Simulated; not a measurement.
# 1T-VClI monolayer in a perpendicular field

Aim: how the 1T-VClI monolayer screens a field along its normal, and what the field does to its bands. A positive field points along +c.

Method: plane-wave DFT, PBEsol-D3(BJ), built-in PAW.

### Step 1. The starting structure

The cell holds 3 atoms: 1 I, 1 V and 1 Cl. Its edges and angles: a = 3.783 Å, b = 3.783 Å, c = 37.156 Å, α = 90.0°, β = 90.0°, γ = 120.0°. Vacuum lies along c.

Coordinates:

```cif
data_structure
_symmetry_space_group_name_H-M 'P 1'
_symmetry_Int_Tables_number 1
_cell_length_a 3.7826
_cell_length_b 3.7826
_cell_length_c 37.1556
_cell_angle_alpha 90.000
_cell_angle_beta 90.000
_cell_angle_gamma 120.000
_cell_volume 460.39
loop_
_atom_site_label
_atom_site_type_symbol
_atom_site_fract_x
_atom_site_fract_y
_atom_site_fract_z
_atom_site_occupancy
I1 I 0.66667 0.33333 0.45888 1
V2 V 0.00000 0.00000 0.50873 1
Cl3 Cl 0.33333 0.66667 0.54112 1
```

### Step 2. Relaxing the slab

The starting cell is a guess, so the in-plane lattice and the atoms are relaxed first, with the slab cut off from its images along the normal.

input.yaml

```yaml
crystal:
  lattice:
    - [3.7825655, 0.0, 0.0]
    - [-1.89128275, 3.2757978145, 0.0]
    - [0.0, 0.0, 37.1555674295]
  atoms:
    - { symbol: I, position: [0.6666666667, 0.3333333333, 0.4588814323] }
    - { symbol: V, position: [0.0, 0.0, 0.5087292635], spin: 1.0 }
    - { symbol: Cl, position: [0.3333333333, 0.6666666667, 0.5411185677] }
  periodic: [true, true, false]
magnetization:
  spin_polarized: true
kpoints:
  mp_grid: { grid: [12, 12, 1] }
hamiltonian:
  xc: pbesol
  dispersion: d3bj
scf:
  occupations: { method: fermi_dirac, width: 0.05 }
  convergence: { dr2_threshold: 1.0e-09 }
relax:
  f_tol: 0.004
  max_steps: 90
  cell: {}
output:
  write_potential: true
  write_density: true
  volumetric_format: npy
```

The run is started by

```sh
$ dft run input.yaml --threads 4 --pin off --max-ram 6144MiB --backend cpu --events-out ev --progress --plain --runs-dir out
```

Numbers of over 12 decimals in the logs are rounded to 6 here.

What it wrote:

```text
Warning: relax.cell: scf.convergence.dr2_threshold = 1e-9 eV is looser than the 1.76006922939e-10 eV advised for a relaxation that steers and ends on the stress (1e-10 eV for each atom of the cell: 3, times the square of relax.cell.stress_2d_tol = 0.05 N/m over 13.1 Å (the atoms' height at the walk's start and 5 Å past either face), 3.830e-2 GPa, over a crystal's default 0.05). What an SCF threshold leaves in a stress goes as its square root, and in the free energy as the threshold itself, and one threshold admits the most on a small cell: [figures from the program's tests cut] Set scf.convergence.dr2_threshold to 1.76006922939e-10 eV or tighter. [rest of the remark cut]
Engine: dft, x86_64-unknown-linux-gnu
Pseudopotentials: kind: paw
Pseudopotential: I, paw, valence charge 17, recommended cutoff 420 eV (normal), I.paw
Pseudopotential: V, paw, valence charge 13, recommended cutoff 420 eV (normal), V.paw
Pseudopotential: Cl, paw, valence charge 7, recommended cutoff 420 eV (normal), Cl.paw
Functional definition: PBEsol
  exchange = pbesol_x
  correlation = pbesol_c
Crystal: 3 atoms, lattice volume = 460.392 Å³
Basis set: ecut = 420 eV, 9005 PW (Γ), exchange–correlation on 54×54×500 points (8 copies of the dense FFT grid, shifted against one another)
Bands: 23, of which v1, the nominal top of the filled ones, is band 19 counted from 1 (18 counted from 0)
Symmetry: 6 space group operations
Space group: P3m1 (ITA 156), of the structure as read, at distance tolerance 7.7e-5 Å
Magnetic group: BNS 156.49 (UNI 1279), of the structure as read, at distance tolerance 7.7e-5 Å
k-points: 19 of 144 (time reversal used)
Non-local potential: I, projectors of the file, l = 0: 2, l = 1: 2, l = 2: 2, l = 3: 2
Non-local potential: V, projectors of the file, l = 0: 3, l = 1: 2, l = 2: 3, l = 3: 1
Non-local potential: Cl, projectors of the file, l = 0: 2, l = 1: 2, l = 2: 2
PAW form: soft (Blöchl's): semilocal exchange-correlation on the pseudo side does not see the compensation charge
PAW frozen core: I, regenerated for the run's functional, and the local potential with it (the file was generated under x = pbe(κ = 0.804, μ = 0.219515), c = pbe(β = 0.066725))
PAW frozen core: V, regenerated for the run's functional, and the local potential with it (the file was generated under x = pbe(κ = 0.804, μ = 0.219515), c = pbe(β = 0.066725))
PAW frozen core: Cl, regenerated for the run's functional, and the local potential with it (the file was generated under x = pbe(κ = 0.804, μ = 0.219515), c = pbe(β = 0.066725))
PAW one-centre angular grid: I, 590 points (default); XC on 64 Gauss nodes
PAW one-centre angular grid: V, 590 points (default); XC on 64 Gauss nodes
PAW one-centre angular grid: Cl, 110 points (default); XC on 64 Gauss nodes
Initial density: superposition of atomic densities (neutral atoms: chi_scale 0, normalization atom)
Starting moments: Σ|m| = 1 μB on 1 of 3 sites
Initial wavefunctions: pseudopotential atomic-orbital guess
Functional: x = pbesol(κ = 0.804, μ = 0.123457), c = pbesol(β = 0.046)
iter 1 solved again at ethr=2.13e-3 eV; its pass at ethr=3.10e-3 eV (dr2=7.89e-1 eV) is discarded
SCF iter   1: F=—  HF=-11379.647693 eV  |F-HF|=—  |Δ(HF+E_count)|=         —  Δρ=9.44e-3 (↑9.44e-3 ↓4.97e-3)  dr2=8.13e-1  dr2_m=8.17e-2  M=1.256 μB ∫|m|=1.263 μB  β_m=0.30  ethr=2.13e-3  ⟨swp⟩=1.1  Hψ=8228  notcnv=0
Mixer restart at iter 1: flushing history
preconditioner: auto → LDOS  [metal: Δε(μ)=0.010 eV  Ē_g=6.772 eV  σ=0.050 eV  W_gap=0.05  n_scr=20 (ndim 8)  ℏωp=7.1 eV  f_vac=0.808  D(μ)=6.80/eV (n_scr^D=18)]
spin=Collinear: LDOS preconditioning applied to the charge; magnetization (m = ρ↑ − ρ↓) channel mixes plain (no charge-response kernel on spin).
SCF iter   2: F=—  HF=-11379.893224 eV  |F-HF|=—  |Δ(HF+E_count)|=   2.46e-1  Δρ=7.18e-3 (↑7.18e-3 ↓4.68e-3)  dr2=2.80e-1  dr2_m=8.31e-2  M=1.393 μB ∫|m|=1.401 μB  β_m=0.58  ethr=2.13e-3  ⟨swp⟩=3.4  Hψ=1259  notcnv=0
SCF iter   3: F=—  HF=-11381.390009 eV  |F-HF|=—  |Δ(HF+E_count)|=         —  Δρ=1.97e-2 (↑1.97e-2 ↓1.85e-2)  dr2=5.13e-2  dr2_m=1.52e0  M=3.000 μB ∫|m|=3.039 μB  β_m=1.00  ethr=7.56e-4  ⟨swp⟩=4.2  Hψ=2019  notcnv=0  κ⁻¹=1.0e0(r=1)
SCF iter   4: F=—  HF=-11380.991051 eV  |F-HF|=—  |Δ(HF+E_count)|=   3.99e-1  Δρ=2.09e-3 (↑1.67e-3 ↓2.09e-3)  dr2=4.93e-2  dr2_m=2.15e-3  M=3.000 μB ∫|m|=3.104 μB  β_m=0.58  ethr=1.35e-4  ⟨swp⟩=4.3  Hψ=2358  notcnv=0  defer=3
SCF iter   5: F=—  HF=-11380.977933 eV  |F-HF|=—  |Δ(HF+E_count)|=   1.31e-2  Δρ=1.85e-3 (↑1.85e-3 ↓9.64e-4)  dr2=4.62e-3  dr2_m=8.04e-3  M=3.000 μB ∫|m|=3.139 μB  β_m=0.53  ethr=1.33e-4  ⟨swp⟩=3.3  Hψ=1950  notcnv=0  defer=3
SCF iter   6: F=—  HF=-11380.978222 eV  |F-HF|=—  |Δ(HF+E_count)|=   2.90e-4  Δρ=7.23e-4 (↑7.23e-4 ↓5.70e-4)  dr2=1.46e-3  dr2_m=1.72e-3  M=3.000 μB ∫|m|=3.141 μB  β_m=0.71  ethr=1.25e-5  ⟨swp⟩=3.8  Hψ=2427  notcnv=0  defer=3
SCF iter   7: F=—  HF=-11380.979569 eV  |F-HF|=—  |Δ(HF+E_count)|=   1.35e-3  Δρ=3.29e-4 (↑3.29e-4 ↓2.99e-4)  dr2=6.94e-3  dr2_m=2.09e-4  M=3.000 μB ∫|m|=3.147 μB  β_m=0.54  ethr=3.94e-6  ⟨swp⟩=3.6  Hψ=2081  notcnv=0  defer=4
SCF iter   8: F=—  HF=-11380.978530 eV  |F-HF|=—  |Δ(HF+E_count)|=   1.04e-3  Δρ=8.00e-5 (↑7.38e-5 ↓8.00e-5)  dr2=1.07e-4  dr2_m=1.28e-5  M=3.000 μB ∫|m|=3.149 μB  β_m=0.48  ethr=3.94e-6  ⟨swp⟩=3.0  Hψ=1890  notcnv=0  defer=10
SCF iter   9: F=—  HF=-11380.978505 eV  |F-HF|=—  |Δ(HF+E_count)|=   2.57e-5  Δρ=4.44e-5 (↑4.00e-5 ↓4.44e-5)  dr2=1.68e-6  dr2_m=7.16e-6  M=3.000 μB ∫|m|=3.149 μB  β_m=0.64  ethr=2.90e-7  ⟨swp⟩=3.2  Hψ=1615  notcnv=0  defer=12
SCF iter  10: F=—  HF=-11380.978517 eV  |F-HF|=—  |Δ(HF+E_count)|=   1.20e-5  Δρ=1.35e-5 (↑1.35e-5 ↓8.14e-6)  dr2=3.17e-7  dr2_m=4.66e-7  M=3.000 μB ∫|m|=3.151 μB  β_m=0.69  ethr=4.54e-9  ⟨swp⟩=4.2  Hψ=2241  notcnv=0  defer=12
SCF iter  11: F=—  HF=-11380.978517 eV  |F-HF|=—  |Δ(HF+E_count)|=   1.70e-7  Δρ=6.85e-6 (↑6.85e-6 ↓4.21e-6)  dr2=1.17e-7  dr2_m=1.16e-7  M=3.000 μB ∫|m|=3.151 μB  β_m=0.69  ethr=8.56e-10  ⟨swp⟩=3.2  Hψ=1599  notcnv=0  defer=12
SCF iter  12: F=—  HF=-11380.978517 eV  |F-HF|=—  |Δ(HF+E_count)|=   1.06e-8  Δρ=7.37e-7 (↑6.11e-7 ↓7.37e-7)  dr2=1.26e-9  dr2_m=1.65e-9  M=3.000 μB ∫|m|=3.151 μB  β_m=0.69  ethr=3.16e-10  ⟨swp⟩=2.6  Hψ=1632  notcnv=0  defer=12
SCF iter  13: F=—  HF=-11380.978517 eV  |F-HF|=—  |Δ(HF+E_count)|=   4.75e-9  Δρ=2.11e-7 (↑2.11e-7 ↓1.38e-7)  dr2=4.42e-10  dr2_m=5.87e-11  M=3.000 μB ∫|m|=3.151 μB  β_m=0.66  ethr=3.41e-12  ⟨swp⟩=4.1  Hψ=2208  notcnv=0  defer=12
[...]
SCF iter  10: F=-11381.054658 eV  HF=-11381.054658 eV  |F-HF|=5.82e-11  |Δ(HF+E_count)|=  5.60e-10  Δρ=7.36e-8 (↑7.36e-8 ↓4.73e-8)  dr2=1.79e-11  dr2_m=1.23e-11  M=3.000 μB ∫|m|=3.142 μB  ethr=1.00e-12  ⟨swp⟩=6.9  Hψ=5620  notcnv=0
SCF 3 converged in 10 iterations: F = -11381.054658 eV  dr2 = 1.79e-11
relax step   3: F+E_penalty+E_count = -11381.05465830 eV  Δ(F+E_penalty+E_count) = -1.209e-2 eV  max|allowed force component| = 7.112e-2 eV/Å  Δτ_max = 0.0530 Å  P = -0.134 N/m  Ω = 456.872 Å³  energy of the carried Pulay correction = +8.127e-5 eV  fix = [c, alpha, beta]  reactions: c -0.000 N/m  (10 SCF iters, accepted)
[...]
relax step   4: F+E_penalty+E_count = -11381.05512404 eV  Δ(F+E_penalty+E_count) = -4.657e-4 eV  max|allowed force component| = 2.128e-2 eV/Å  Δτ_max = 0.0042 Å  P = -0.035 N/m  Ω = 455.783 Å³  energy of the carried Pulay correction = +1.066e-4 eV  fix = [c, alpha, beta]  reactions: c -0.000 N/m  (8 SCF iters, accepted)
[...]
relax step   5: F+E_penalty+E_count = -11381.05518520 eV  Δ(F+E_penalty+E_count) = -6.116e-5 eV  max|allowed force component| = 4.102e-4 eV/Å  Δτ_max = 0.0023 Å  P = +0.000 N/m  Ω = 455.202 Å³  energy of the carried Pulay correction = +1.201e-4 eV  fix = [c, alpha, beta]  reactions: c +0.000 N/m  (8 SCF iters, accepted)
Initial wavefunctions: pseudopotential atomic-orbital guess (no wavefunctions were taken with the density)
iter 1 solved again at ethr=1.11e-6 eV; its pass at ethr=3.10e-3 eV (dr2=4.10e-4 eV) is discarded
SCF iter   1: F=—  HF=-11381.055089 eV  |F-HF|=—  |Δ(HF+E_count)|=         —  Δρ=2.77e-6 (↑1.80e-6 ↓2.77e-6)  dr2=1.48e-8  dr2_m=2.78e-9  M=3.000 μB ∫|m|=3.141 μB  β_m=0.65  ethr=1.11e-6  ⟨swp⟩=4.9  Hψ=10173  notcnv=0
eigensolver tolerance schedule: the retry pair's looser diagonalisation over-reported the residual by 27779.60 of it (diagonalisation noise at an unbounded share of the residual, at the tolerance the schedule requests for it); recorded, not acted on — ethr = c·dr2/N_el stays at c = 1.0e-1
preconditioner: auto → Resta (q_TF=auto, 1.796 Å⁻¹)  ε∞=1.8  [insulator: Δε(μ)=1.012 eV  Ē_g=8.656 eV  σ=0.050 eV  W_gap=1.00  n_scr=20 (ndim 8)  ℏωp=7.6 eV  f_vac=0.817  D(μ)=0.00/eV (n_scr^D=0)  ε∞_Penn≈1.8  vacuum switching on, ρ_ref=5.4e-3 e/Å³]
spin=Collinear: Resta preconditioning applied to the charge; magnetization (m = ρ↑ − ρ↓) channel mixes plain (no charge-response kernel on spin).
SCF iter   2: F=—  HF=-11381.055064 eV  |F-HF|=—  |Δ(HF+E_count)|=   2.48e-5  Δρ=1.10e-6 (↑1.10e-6 ↓1.02e-6)  dr2=8.31e-9  dr2_m=8.35e-10  M=3.000 μB ∫|m|=3.141 μB  β_m=0.49  ethr=3.99e-11  ⟨swp⟩=6.2  Hψ=3314  notcnv=0
SCF iter   3: F=—  HF=-11381.055064 eV  |F-HF|=—  |Δ(HF+E_count)|=   1.33e-9  Δρ=6.10e-7 (↑4.75e-7 ↓6.10e-7)  dr2=1.25e-9  dr2_m=1.76e-10  M=3.000 μB ∫|m|=3.141 μB  β_m=0.56  ethr=2.25e-11  ⟨swp⟩=2.9  Hψ=1598  notcnv=0
SCF iter   4: F=—  HF=-11381.055064 eV  |F-HF|=—  |Δ(HF+E_count)|=   1.26e-9  Δρ=2.14e-7 (↑2.04e-7 ↓2.14e-7)  dr2=1.42e-9  dr2_m=3.19e-11  M=3.000 μB ∫|m|=3.141 μB  β_m=0.50  ethr=3.38e-12  ⟨swp⟩=3.9  Hψ=2025  notcnv=0
SCF iter   5: F=—  HF=-11381.055064 eV  |F-HF|=—  |Δ(HF+E_count)|=  2.36e-10  Δρ=6.98e-8 (↑6.98e-8 ↓6.82e-8)  dr2=2.02e-11  dr2_m=5.55e-12  M=3.000 μB ∫|m|=3.141 μB  β_m=0.55  ethr=3.38e-12  ⟨swp⟩=2.5  Hψ=1178  notcnv=0
SCF iter   6: F=-11381.055064 eV  HF=-11381.055064 eV  |F-HF|=7.82e-11  |Δ(HF+E_count)|=  1.46e-11  Δρ=6.65e-8 (↑6.65e-8 ↓4.07e-8)  dr2=1.11e-10  dr2_m=1.51e-12  M=3.000 μB ∫|m|=3.141 μB  ethr=1.00e-12  ⟨swp⟩=10.9  Hψ=5837  notcnv=0
SCF 6 converged in 6 iterations: F = -11381.055064 eV  dr2 = 1.11e-10
relax step   6: F+E_penalty+E_count = -11381.05506381 eV  Δ(F+E_penalty+E_count) = +1.214e-4 eV  max|allowed force component| = 4.416e-4 eV/Å  Δτ_max = 0.0000 Å  P = +0.001 N/m  Ω = 455.202 Å³  fix = [c, alpha, beta]  reactions: c +0.000 N/m  stress off target by 9.23e-4 N/m on what of the cell is left free  SCF on the basis re-selected at this cell (its energy is not comparable with the rows above)  (6 SCF iters)
basis re-selected at this cell: Δ(F+E_penalty+E_count) = +1.214e-4 eV, ΔP = +0.001 N/m vs the last step (what re-selecting the basis moved, of the pressure what is left beyond the Pulay correction that the steps carried, after the strain that the cell walked since its last selection, with what the two solves' SCF thresholds leave and, on support functions, any second-order correction that the steps lacked; it is no m [...]
WARN: The output density's exchange-correlation potential varies sharply where the density is thin. Do not read a vacuum level from v_tot or v_xc, or from such a field of the output density. On a cell that repeats whose density bears no net charge and no dipole along the vacuum's axis use v_es (v_loc + v_h of the components); under efield.dipole_correction with no amplitude use v_es + v_field, which holds any externa [...]
SCF converged after 6 iterations
Magnetization: 3.0000 μB (20.0000 up, 17.0000 down)
Absolute magnetization: 3.1419 μB (∫|ρ↑−ρ↓|, with the PAW one-centre terms)
Spin contamination: 0.0215 ħ² per cell (⟨S²⟩ above its minimum at these occupations)
Per-site moments (μB) at R_I (Å): [(-0.026125, 1.133682), (2.422151, 1.026373), (0.00698422, 1.026373)]
Free energy (F): -11381.055064 eV
Harris-Foulkes:  -11381.055064 eV  (|F-HF|=7.82e-11)
Internal energy: -11381.055051 eV  (E = F + TS)
E sigma→0 (E₀):  -11381.055058 eV
Entropy (-TS):   -0.000012 eV (-0.004 meV/atom)
Fermi energy:    -3.763098 eV
--- Per-component energies (eV) ---
  E_band       = -1084.236214
  E_kinetic    = 686.326206
  E_local      = -82782.626884  (includes V_loc(G=0)·N_el)
  E_nonlocal   = -96.607318
  E_hartree    = 41070.042028
  E_xc         = -360.919865
  E_vxc        = -412.395823  (∫ρ·V_xc dr)
  E_paw        = -6469.854946  (= ΣΔE_a)
  E_vpaw       = -619.015994  (= ΣTr[D̂ρ^β])
  E_aug_tail   = 0.000346  (compensation charges beyond the density's cutoff)
  E_ewald      = 36572.526614
  E_disp       = -0.581486  (pairwise vdW)
  E_core_change = 0.640253  (= ΣΔE_core)
  E_smearing   = -0.000012  (= −TS)
  E_closure    = 0.000000  (closes the sum)
  Σ components = -11381.055064   (vs F -11381.055064, Δ=0.00e0)
--- Forces (eV/Å), atoms counted from 1 ---
  atom   1  I      0.00000000     0.00000000    -0.00044107
  atom   2  V      0.00000000    -0.00000000     0.00019414
  atom   3  Cl     0.00000000    -0.00000000     0.00024858
  max |Σ_I F_I| component: 1.66e-6 eV/Å
--- 2D stress c σ (N/m, compression-positive) ---
        0.000923       0.000000       0.000000
       -0.000000       0.000923       0.000000
        0.000000       0.000000       0.000000
  P = ½ c Tr σ = 0.0009 N/m
--- Band table (eV; the first three rows and the last of 38) ---
  k-point 0 ↑: bands = [... 15 lower, -6.2916, -6.2916, -5.0303, -5.0303, -4.6559, -2.6577, -2.6577, -1.6828]
  k-point 1 ↑: bands = [... 15 lower, -6.7255, -6.4382, -4.9957, -4.9093, -4.5576, -2.8870, -2.7015, -1.4489]
  k-point 2 ↑: bands = [... 15 lower, -7.3974, -6.7397, -5.0378, -4.6908, -4.4104, -3.1722, -2.7803, -0.9089]
  k-point 18 ↓: bands = [... 15 lower, -8.4102, -7.8219, -2.1694, -2.1673, -2.0443, -1.6943, -1.1779, 0.8392]
  the weakly bound empty levels are not read free of the cell's end (no_gap_told)
--- Relaxed structure (5 steps of the walk, 5 accepted, 1 SCFs on fresh bases) ---
  F+E_penalty+E_count = -11381.05506381 eV   max|allowed force component| = 4.416e-4 eV/Å   (the final SCF, on the basis selected at the relaxed cell)
  cell:  # Å, volume = 455.2021 Å³
    - [3.761186, 0, 0]
    - [-1.880593, 3.257283, 0]
    - [0, 0, 37.1555674295]
  atoms:
    - { symbol: I, position: [0.666667, 0.333333, 0.461787] }
    - { symbol: V, position: [-3.3671070789613052e-19, -6.73421415792261e-19, 0.507125] }
    - { symbol: Cl, position: [0.333333, 0.666667, 0.539817] }
```

Elapsed: 70 s, on 4 threads of Intel Xeon Platinum 8259CL at 2.50GHz (Skylake/Cascade Lake), shared host; peak memory 1.2 GiB.

Relaxation path:

| step | energy less that of the first step (eV) | largest force component (eV/Å) | volume (Å³) |
| --- | --- | --- | --- |
| 1 | 0.0000 | 0.8070 | 460.39 |
| 2 | -0.0641 | 0.3129 | 458.79 |
| 3 | -0.0761 | 0.0711 | 456.87 |
| 4 | -0.0766 | 0.0213 | 455.78 |
| 5 | -0.0767 | 0.0004 | 455.20 |
| 6* | -0.0765 | 0.0004 | 455.20 |

Relaxation steps marked * repeat the geometry before them on a plane-wave basis chosen anew for their cell, so energy and pressure can jump there.

Forces are held to the 6 operations that the run works with; a distortion that breaks them can't arise in this run.

| cell as run | before | after | change |
| --- | --- | --- | --- |
| a (Å) | 3.783 | 3.761 | -0.6 % |
| b (Å) | 3.783 | 3.761 | -0.6 % |

The atoms that moved most (Å, along periodic axes as changes of fractional coordinates times the final cell, across vacuum about the mean position):

| atom | dx | dy | dz | length |
| --- | --- | --- | --- | --- |
| I1 | 0.000 | 0.000 | 0.108 | 0.108 |
| V2 | 0.000 | 0.000 | -0.060 | 0.060 |
| Cl3 | 0.000 | 0.000 | -0.048 | 0.048 |

The relaxed structure:

```cif
data_structure
_symmetry_space_group_name_H-M 'P 1'
_symmetry_Int_Tables_number 1
_cell_length_a 3.7612
_cell_length_b 3.7612
_cell_length_c 37.1556
_cell_angle_alpha 90.000
_cell_angle_beta 90.000
_cell_angle_gamma 120.000
_cell_volume 455.20
loop_
_atom_site_label
_atom_site_type_symbol
_atom_site_fract_x
_atom_site_fract_y
_atom_site_fract_z
_atom_site_occupancy
I1 I 0.66667 0.33333 0.46179 1
V2 V 0.00000 0.00000 0.50712 1
Cl3 Cl 0.33333 0.66667 0.53982 1
```

This step gave:

```
total moment : 3.000 μB
site moments : -0.02612, 2.422, 0.006984 μB
```

Site moment by atom:

| atom | site moment (μB) |
| --- | --- |
| I1 | -0.03 |
| V2 | 2.42 |
| Cl3 | 0.01 |

The lattice constant a goes from 3.783 to 3.761 Å.

(Continued in part 2 of 4.)

[Logs are printed without paths, hosts, clocks, repeated set-up lines and the standing remarks that a program may print on its own settings, such as how far it seeks lower states.]

[Hosts, paths, dates, database ids (printed as entryN), source tags and the programs' standing remarks are cut or masked in the printed files.]

[Maps of the electrostatic potential energy from the program leave out the sawtooth potential of an applied field or a dipole correction, so their vacuum need not be flat; planar profiles and work functions include it.]
